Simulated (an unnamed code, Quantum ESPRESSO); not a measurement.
# 1T-HgF2, 1 layer: response to a perpendicular field, part 4 of 6

Wanted: polarisability and gap of 1T-HgF2, 1 layer against a perpendicular field.

Quantum ESPRESSO 7.5; plane-wave DFT, PBE, GBRV ultrasoft pseudopotentials; geometry and cross-check by the unnamed code with PAW datasets.

So far. Step 6 (Ground state: field 0.1 V/Å): The dipole goes from 0.0000 to 0.0162 e Å, 0.1620 e Å per V/Å. Step 7 (Electrostatic potential): The slope in the vacuum is 0.100 eV/Å for an applied 0.10 V/Å, as it should be.

**8. Ground state: field 0.2 V/Å**

The input, f2.in:

```
&control
  prefix = 'f2'
  outdir = './out'
  pseudo_dir = './pseudo'
  calculation = 'scf'
  tprnfor = .true.
  tefield = .true.
  dipfield = .true.
/
&system
  ibrav = 0
  nat = 3
  ntyp = 2
  ecutwfc = 40
  ecutrho = 200
  occupations = 'smearing'
  smearing = 'fd'
  degauss = 0.004
  edir = 3
  emaxpos = 0.97
  eopreg = 0.04
  eamp = 0.00388938
/
&electrons
  conv_thr = 1e-09
  mixing_beta = 0.4
  electron_maxstep = 120
  mixing_mode = 'plain'
  startingpot = 'file'
/
ATOMIC_SPECIES
  F   18.9984  f_pbe_v1.4.uspp.F.UPF
  Hg  200.5920  hg_pbe_v1.uspp.F.UPF
CELL_PARAMETERS angstrom
  3.68803176833140 -0.00000000000000 0.00000000000000
  -1.84401588416570 3.19392920133904 0.00000000000000
  0.00000000000000 0.00000000000000 19.19257585780000
ATOMIC_POSITIONS crystal
  F   0.666666666667 0.333333333333 0.447919250587
  Hg  -0.000000000000 -0.000000000000 0.499999960498
  F   0.333333333333 0.666666666667 0.552080788914
K_POINTS automatic
  12 12 1 0 0 0
```

Launch:

```sh
$ cp -r out/f0.save out/f2.save
$ OMP_NUM_THREADS=1 mpirun -n 4 pw.x -nk 4 -in f2.in > f2.out
```

What it wrote:

```text
[banner, memory and clock lines left out]
Program PWSCF v.7.5 starts
[...]
number of electrons       =        26.00
     number of Kohn-Sham states=           17
     kinetic-energy cutoff     =      40.0000  Ry
     charge density cutoff     =     200.0000  Ry
[...]
number of k points=    74  Fermi-Dirac smearing, width (Ry)=  0.0040
[...]
Dense  grid:    72991 G-vectors     FFT dimensions: (  32,  32, 180)
[...]
The initial density is read from file :
[...]
negative rho (up, down):  3.022E-04 0.000E+00
[...]
Starting wfcs are   17 randomized atomic wfcs
[...]
negative rho (up, down):  3.017E-04 0.000E+00
[...]
estimated scf accuracy    <       0.00247214 Ry
[...]
negative rho (up, down):  3.017E-04 0.000E+00
[...]
estimated scf accuracy    <       0.00225014 Ry
[...]
negative rho (up, down):  3.017E-04 0.000E+00
[...]
estimated scf accuracy    <       0.00000696 Ry
[...]
negative rho (up, down):  3.018E-04 0.000E+00
[...]
estimated scf accuracy    <       0.00000081 Ry
[...]
negative rho (up, down):  3.019E-04 0.000E+00
[...]
estimated scf accuracy    <       0.00000009 Ry
[...]
negative rho (up, down):  3.019E-04 0.000E+00
[...]
estimated scf accuracy    <       0.00000001 Ry
[...]
negative rho (up, down):  3.019E-04 0.000E+00
[...]
estimated scf accuracy    <          1.2E-09 Ry
[...]
negative rho (up, down):  3.020E-04 0.000E+00
[...]
Computed dipole along edir(3) :
        Dipole                0.0612 Ry au,          0.1557 Debye
        Dipole field          0.0005 Ry au,
        E field amplitude [Ha a.u.]:  3.8894E-03
        Potential amp.        0.2357 Ry
        Total length         34.8180 bohr
[...]
the Fermi energy is    -4.6611 ev
!    total energy              =    -204.98843206 Ry
     estimated scf accuracy    <          1.4E-10 Ry
     smearing contrib. (-TS)   =      -0.00000000 Ry
     internal energy E=F+TS    =    -204.98843205 Ry
[...]
one-electron contribution =    -932.04695040 Ry
     hartree contribution      =     477.33839279 Ry
     xc contribution           =     -57.71138193 Ry
     ewald contribution        =     307.43195297 Ry
     electric field correction =      -0.00044549 Ry
     convergence has been achieved in   8 iterations
     negative rho (up, down):  3.020E-04 0.000E+00
[...]
Total force =     0.005962     Total SCF correction =     0.000049
[...]
```

Numbers from this step:

* free energy: -2789.0097 eV
* Fermi energy: -4.661 eV
* dipole along the normal: 0.03242 e·Å
* valence top, on the run's zero: -5.604 eV
* conduction bottom, on the run's zero: -3.838 eV
* gap by band count: 1.766 eV

The dipole goes from 0.0000 to 0.0324 e Å, 0.1621 e Å per V/Å.

**9. Potential by pp.x**

The input, f2.pot.in:

```
&inputpp
  prefix = 'f2'
  outdir = './out'
  filplot = 'f2.pot.dat'
  plot_num = 11
/
```

Launch:

```sh
$ OMP_NUM_THREADS=1 mpirun -n 4 pp.x -in f2.pot.in > f2.pot.out
```

This step gave:

* slope of the potential above: 0.2000 eV/Å
* upper vacuum line continued to the top atoms, over the valence top: 8.098 eV
* slope of the potential below: 0.2000 eV/Å
* lower vacuum line continued to the bottom atoms, over the valence top: 8.196 eV

The slope in the vacuum is 0.200 eV/Å for an applied 0.20 V/Å, as it should be.

**10. Band structure: field 0.2 V/Å**

The input, f2.bands.in:

```
&control
  prefix = 'f2.bands'
  outdir = './out'
  pseudo_dir = './pseudo'
  calculation = 'bands'
  tefield = .true.
  dipfield = .true.
/
&system
  ibrav = 0
  nat = 3
  ntyp = 2
  ecutwfc = 40
  ecutrho = 200
  occupations = 'smearing'
  smearing = 'fd'
  degauss = 0.004
  edir = 3
  emaxpos = 0.97
  eopreg = 0.04
  eamp = 0.00388938
  nbnd = 19
/
&electrons
  conv_thr = 1e-07
  mixing_beta = 0.4
  electron_maxstep = 120
  mixing_mode = 'local-TF'
/
ATOMIC_SPECIES
  F   18.9984  f_pbe_v1.4.uspp.F.UPF
  Hg  200.5920  hg_pbe_v1.uspp.F.UPF
CELL_PARAMETERS angstrom
  3.68803176833140 -0.00000000000000 0.00000000000000
  -1.84401588416570 3.19392920133904 0.00000000000000
  0.00000000000000 0.00000000000000 19.19257585780000
ATOMIC_POSITIONS crystal
  F   0.666666666667 0.333333333333 0.447919250587
  Hg  -0.000000000000 -0.000000000000 0.499999960498
  F   0.333333333333 0.666666666667 0.552080788914
K_POINTS crystal_b
4
  0.0000000000 0.0000000000 0.0000000000 14
  0.5000000000 0.0000000000 0.0000000000 14
  0.3333333333 0.3333333333 0.0000000000 14
  0.0000000000 0.0000000000 0.0000000000 1
```

Launch:

```sh
$ cp -r out/f2.save out/f2.bands.save
$ cp out/f2.xml out/f2.bands.xml
$ OMP_NUM_THREADS=1 mpirun -n 4 pw.x -nk 4 -in f2.bands.in > f2.bands.out
```

What it wrote:

```text
[banner, memory and clock lines left out]
Program PWSCF v.7.5 starts
[citation notice left out]

[...]
bravais-lattice index     =            0
     lattice parameter (alat)  =       6.9694  a.u.
     unit-cell volume          =    1525.6321 (a.u.)^3
     number of atoms/cell      =            3
     number of atomic types    =            2
     number of electrons       =        26.00
     number of Kohn-Sham states=           19
     kinetic-energy cutoff     =      40.0000  Ry
     charge density cutoff     =     200.0000  Ry
     Exchange-correlation= SLA  PW   PBE  PBE
                           (   1   4   3   4   0   0   0)

[...]
PseudoPot. # 1 for F  read from file:
     ./pseudo/f_pbe_v1.4.uspp.F.UPF
     Pseudo is Ultrasoft, Zval =  7.0
     Generated by new atomic code, or converted to UPF format
     Using radial grid of  799 points,  4 beta functions with:
                l(1) =   0
                l(2) =   0
                l(3) =   1
                l(4) =   1
     Q(r) pseudized with  8 coefficients,  rinner =    0.950   0.950   0.950

     PseudoPot. # 2 for Hg read from file:
     ./pseudo/hg_pbe_v1.uspp.F.UPF
     Pseudo is Ultrasoft + core correction, Zval = 12.0
     Generated by new atomic code, or converted to UPF format
     Using radial grid of  985 points,  6 beta functions with:
                l(1) =   0
                l(2) =   0
                l(3) =   1
                l(4) =   1
                l(5) =   2
                l(6) =   2
     Q(r) pseudized with  8 coefficients,  rinner =    2.000   2.000   2.000
                                                       2.000   2.000

     atomic species   valence    mass     pseudopotential
     F                 7.00    18.99840     F ( 1.00)
     Hg               12.00   200.59200     Hg( 1.00)

     No symmetry found

[...]
number of k points=    43  Fermi-Dirac smearing, width (Ry)=  0.0040
[...]
Dense  grid:    72991 G-vectors     FFT dimensions: (  32,  32, 180)

     Smooth grid:    51897 G-vectors     FFT dimensions: (  30,  30, 150)

     The potential is recalculated from file :
     ./out/f2.bands.save/charge-density

     negative rho (up, down):  3.020E-04 0.000E+00

     Adding external electric field

     Computed dipole along edir(3) :
        Dipole                0.0612 Ry au,          0.1557 Debye
        Dipole field          0.0005 Ry au,

        E field amplitude [Ha a.u.]:  3.8894E-03
        Potential amp.        0.2357 Ry
        Total length         34.8180 bohr

     Starting wfcs are   17 randomized atomic wfcs +    2 random wfcs

     Band Structure Calculation
     Davidson diagonalization with overlap

     ethr =  3.85E-10,  avg # of iterations = 40.7

     End of band structure calculation

          k = 0.0000 0.0000 0.0000 (  6367 PWs)   bands (ev):

   -26.4288 -26.0228 -10.7511 -10.7511 -10.1819  -9.1738  -9.1738  -7.5936
    -7.5176  -7.5176  -7.1437  -5.6041  -5.6041  -3.8382   0.7585   1.4605
     2.5089   3.1193   4.3854

          k = 0.0357 0.0206 0.0000 (  6435 PWs)   bands (ev):

   -26.4265 -26.0239 -10.7439 -10.7427 -10.1757  -9.1830  -9.1791  -7.7077
    -7.5160  -7.4212  -7.1370  -5.6239  -5.6094  -3.8069   0.7822   1.4799
     2.5263   3.1376   4.4051

[...]
```

Band numbers count within the set of bands kept for display. Electronic bands along the path, in eV, zero at the highest filled level of the SCF mesh; v1 is the highest filled band, c1 the lowest empty one:

```
  point     v4     v3     v2     v1    c1    c2
      Γ  -1.91  -1.54   0.00   0.00  1.77  6.36
halfway  -1.74  -1.40  -0.65  -0.15  3.02  7.36
      M  -2.57  -1.71  -0.73  -0.16  4.46  8.19
halfway  -2.07  -1.77  -0.73  -0.37  4.58  8.71
      K  -1.98  -1.96  -0.64  -0.63  4.74  9.63
halfway  -1.80  -1.40  -0.70  -0.27  3.35  7.67
      Γ  -1.91  -1.54   0.00   0.00  1.77  6.36
```

Upper empty bands that drop with the field can be states of the vacuum, held by the sawtooth; they depend on the cell's width.

Along this path the valence top lies at Γ and the conduction bottom at Γ.

**11. Self-consistent run: field 0.4 V/Å**

f3.in is the input of step 8 with these lines changed:

```diff
@@ -1,3 +1,3 @@
 &control
-  prefix = 'f2'
+  prefix = 'f3'
   outdir = './out'
@@ -21,3 +21,3 @@
   eopreg = 0.04
-  eamp = 0.00388938
+  eamp = 0.00777876
 /
```

Launch:

```sh
$ cp -r out/f0.save out/f3.save
$ OMP_NUM_THREADS=1 mpirun -n 4 pw.x -nk 4 -in f3.in > f3.out
```

What it wrote:

```text
[banner, memory and clock lines left out]
Program PWSCF v.7.5 starts
[...]
number of electrons       =        26.00
     number of Kohn-Sham states=           17
     kinetic-energy cutoff     =      40.0000  Ry
     charge density cutoff     =     200.0000  Ry
[...]
number of k points=    74  Fermi-Dirac smearing, width (Ry)=  0.0040
[...]
Dense  grid:    72991 G-vectors     FFT dimensions: (  32,  32, 180)
[...]
The initial density is read from file :
[...]
negative rho (up, down):  3.022E-04 0.000E+00
[...]
Starting wfcs are   17 randomized atomic wfcs
[...]
negative rho (up, down):  3.003E-04 0.000E+00
[...]
estimated scf accuracy    <       0.00999610 Ry
[...]
negative rho (up, down):  3.004E-04 0.000E+00
[...]
estimated scf accuracy    <       0.00915306 Ry
[...]
negative rho (up, down):  3.005E-04 0.000E+00
[...]
estimated scf accuracy    <       0.00002739 Ry
[...]
negative rho (up, down):  3.008E-04 0.000E+00
[...]
estimated scf accuracy    <       0.00000370 Ry
[...]
negative rho (up, down):  3.011E-04 0.000E+00
[...]
estimated scf accuracy    <       0.00000046 Ry
[...]
negative rho (up, down):  3.012E-04 0.000E+00
[...]
estimated scf accuracy    <       0.00000005 Ry
[...]
negative rho (up, down):  3.013E-04 0.000E+00
[...]
estimated scf accuracy    <          6.9E-09 Ry
[...]
negative rho (up, down):  3.013E-04 0.000E+00
[...]
estimated scf accuracy    <          2.8E-09 Ry
[...]
negative rho (up, down):  3.013E-04 0.000E+00
[...]
Computed dipole along edir(3) :
        Dipole                0.1225 Ry au,          0.3114 Debye
        Dipole field          0.0010 Ry au,
        E field amplitude [Ha a.u.]:  7.7788E-03
        Potential amp.        0.4714 Ry
        Total length         34.8180 bohr
[...]
the Fermi energy is    -4.6309 ev
!    total energy              =    -204.98914666 Ry
     estimated scf accuracy    <          7.7E-11 Ry
     smearing contrib. (-TS)   =      -0.00000000 Ry
     internal energy E=F+TS    =    -204.98914666 Ry
[...]
one-electron contribution =    -932.04139164 Ry
     hartree contribution      =     477.33308569 Ry
     xc contribution           =     -57.71101111 Ry
     ewald contribution        =     307.43195297 Ry
     electric field correction =      -0.00178256 Ry
     convergence has been achieved in   9 iterations
     negative rho (up, down):  3.013E-04 0.000E+00
[...]
Total force =     0.011832     Total SCF correction =     0.000033
[...]
```

Read from the output:

* free energy: -2789.0194 eV
* Fermi energy: -4.631 eV
* dipole along the normal: 0.06483 e·Å
* valence top, on the run's zero: -5.572 eV
* conduction bottom, on the run's zero: -3.809 eV
* gap by band count: 1.762 eV

The dipole goes from 0.0000 to 0.0648 e Å, 0.1621 e Å per V/Å.

**12. Potential by pp.x**

The input, f3.pot.in:

```
&inputpp
  prefix = 'f3'
  outdir = './out'
  filplot = 'f3.pot.dat'
  plot_num = 11
/
```

Launch:

```sh
$ OMP_NUM_THREADS=1 mpirun -n 4 pp.x -in f3.pot.in > f3.pot.out
```

This step gave:

- slope of the potential above: 0.4000 eV/Å
- upper vacuum line continued to the top atoms, over the valence top: 8.051 eV
- slope of the potential below: 0.4000 eV/Å
- lower vacuum line continued to the bottom atoms, over the valence top: 8.247 eV

The slope in the vacuum is 0.400 eV/Å for an applied 0.40 V/Å, as it should be.

Each curve counts from the valence top of its own run.

The runs together. Potential energy against z:

```
z (Å)  potential at 0 V/Å (eV)  potential at 0.1 V/Å (eV)  potential at 0.2 V/Å (eV)  potential at 0.4 V/Å (eV)
    0                     8.15                       7.73                       7.31                       6.48
    1                     8.15                       7.41                       6.68                       5.21
    2                     8.15                       7.51                       6.88                       5.61
    3                     8.15                       7.61                       7.08                       6.01
    4                     8.15                       7.71                       7.28                       6.41
    5                     8.15                       7.81                       7.48                       6.81
    6                     8.14                       7.91                       7.68                       7.21
    7                     8.10                       7.97                       7.83                       7.56
    8                     6.34                       6.29                       6.24                       6.14
    9                    -3.51                      -3.52                      -3.53                      -3.55
   10                    -4.12                      -4.12                      -4.11                      -4.10
   11                     4.10                       4.14                       4.18                       4.26
   12                     8.06                       8.18                       8.30                       8.54
   13                     8.14                       8.36                       8.58                       9.01
   14                     8.15                       8.46                       8.78                       9.41
   15                     8.15                       8.56                       8.98                       9.81
   16                     8.15                       8.66                       9.18                       10.2
   17                     8.15                       8.76                       9.38                       10.6
   18                     8.15                       8.86                       9.58                       11.0
   19                     8.15                       8.13                       8.11                       8.08
```

**13. Band structure: field 0.4 V/Å**

f3.bands.in is the input of step 10 with these lines changed:

```diff
@@ -1,3 +1,3 @@
 &control
-  prefix = 'f2.bands'
+  prefix = 'f3.bands'
   outdir = './out'
@@ -20,3 +20,3 @@
   eopreg = 0.04
-  eamp = 0.00388938
+  eamp = 0.00777876
   nbnd = 19
```

Launch:

```sh
$ cp -r out/f3.save out/f3.bands.save
$ cp out/f3.xml out/f3.bands.xml
$ OMP_NUM_THREADS=1 mpirun -n 4 pw.x -nk 4 -in f3.bands.in > f3.bands.out
```

What it wrote:

```text
[banner, memory and clock lines left out]
Program PWSCF v.7.5 starts
[citation notice left out]

[...]
bravais-lattice index     =            0
     lattice parameter (alat)  =       6.9694  a.u.
     unit-cell volume          =    1525.6321 (a.u.)^3
     number of atoms/cell      =            3
     number of atomic types    =            2
     number of electrons       =        26.00
     number of Kohn-Sham states=           19
     kinetic-energy cutoff     =      40.0000  Ry
     charge density cutoff     =     200.0000  Ry
     Exchange-correlation= SLA  PW   PBE  PBE
                           (   1   4   3   4   0   0   0)

[...]
PseudoPot. # 1 for F  read from file:
     ./pseudo/f_pbe_v1.4.uspp.F.UPF
     Pseudo is Ultrasoft, Zval =  7.0
     Generated by new atomic code, or converted to UPF format
     Using radial grid of  799 points,  4 beta functions with:
                l(1) =   0
                l(2) =   0
                l(3) =   1
                l(4) =   1
     Q(r) pseudized with  8 coefficients,  rinner =    0.950   0.950   0.950

     PseudoPot. # 2 for Hg read from file:
     ./pseudo/hg_pbe_v1.uspp.F.UPF
     Pseudo is Ultrasoft + core correction, Zval = 12.0
     Generated by new atomic code, or converted to UPF format
     Using radial grid of  985 points,  6 beta functions with:
                l(1) =   0
                l(2) =   0
                l(3) =   1
                l(4) =   1
                l(5) =   2
                l(6) =   2
     Q(r) pseudized with  8 coefficients,  rinner =    2.000   2.000   2.000
                                                       2.000   2.000

     atomic species   valence    mass     pseudopotential
     F                 7.00    18.99840     F ( 1.00)
     Hg               12.00   200.59200     Hg( 1.00)

     No symmetry found

[...]
number of k points=    43  Fermi-Dirac smearing, width (Ry)=  0.0040
[...]
Dense  grid:    72991 G-vectors     FFT dimensions: (  32,  32, 180)

     Smooth grid:    51897 G-vectors     FFT dimensions: (  30,  30, 150)

     The potential is recalculated from file :
     ./out/f3.bands.save/charge-density

     negative rho (up, down):  3.013E-04 0.000E+00

     Adding external electric field

     Computed dipole along edir(3) :
        Dipole                0.1225 Ry au,          0.3114 Debye
        Dipole field          0.0010 Ry au,

        E field amplitude [Ha a.u.]:  7.7788E-03
        Potential amp.        0.4714 Ry
        Total length         34.8180 bohr

     Starting wfcs are   17 randomized atomic wfcs +    2 random wfcs

     Band Structure Calculation
     Davidson diagonalization with overlap

     ethr =  3.85E-10,  avg # of iterations = 39.7

     End of band structure calculation

          k = 0.0000 0.0000 0.0000 (  6367 PWs)   bands (ev):

   -26.4118 -25.9798 -10.7211 -10.7211 -10.1522  -9.1429  -9.1429  -7.5689
    -7.4887  -7.4887  -7.1087  -5.5718  -5.5718  -3.8094   0.3295   0.8175
     2.0258   3.3927   4.2411

          k = 0.0357 0.0206 0.0000 (  6435 PWs)   bands (ev):

   -26.4096 -25.9808 -10.7139 -10.7127 -10.1460  -9.1522  -9.1482  -7.6803
    -7.4871  -7.3960  -7.1009  -5.5916  -5.5772  -3.7782   0.3487   0.8405
     2.0455   3.4082   4.2614

[...]
```

Band numbers count within the set of bands kept for display. Electronic bands along the path, in eV, zero at the highest filled level of the SCF mesh; v1 is the highest filled band, c1 the lowest empty one:

```
  point     v4     v3     v2     v1    c1    c2    c3
      Γ  -1.92  -1.54   0.00   0.00  1.76  5.90  6.39
halfway  -1.75  -1.39  -0.64  -0.15  3.02  6.82  7.38
      M  -2.57  -1.71  -0.73  -0.16  4.45  8.18  9.15
halfway  -2.08  -1.77  -0.73  -0.37  4.58  8.69  9.33
      K  -1.99  -1.95  -0.65  -0.62  4.74  9.60  9.86
halfway  -1.81  -1.40  -0.70  -0.27  3.34  7.13  7.68
      Γ  -1.92  -1.54   0.00   0.00  1.76  5.90  6.39
```

Upper empty bands that drop with the field can be states of the vacuum, held by the sawtooth; they depend on the cell's width.

Along this path the valence top lies at Γ and the conduction bottom at Γ.

[end of part 4 of 6]

[Logs are printed without paths, hosts, clocks, repeated set-up lines and the standing remarks that a program may print on its own settings, such as how far it seeks lower states.]

[Hosts, paths, dates, database ids (printed as entryN), source tags and the programs' standing remarks are cut or masked in the printed files.]

[Maps of the electrostatic potential energy from the unnamed code leave out the sawtooth potential of an applied field or a dipole correction, so their vacuum need not be flat; planar profiles and work functions include it.]
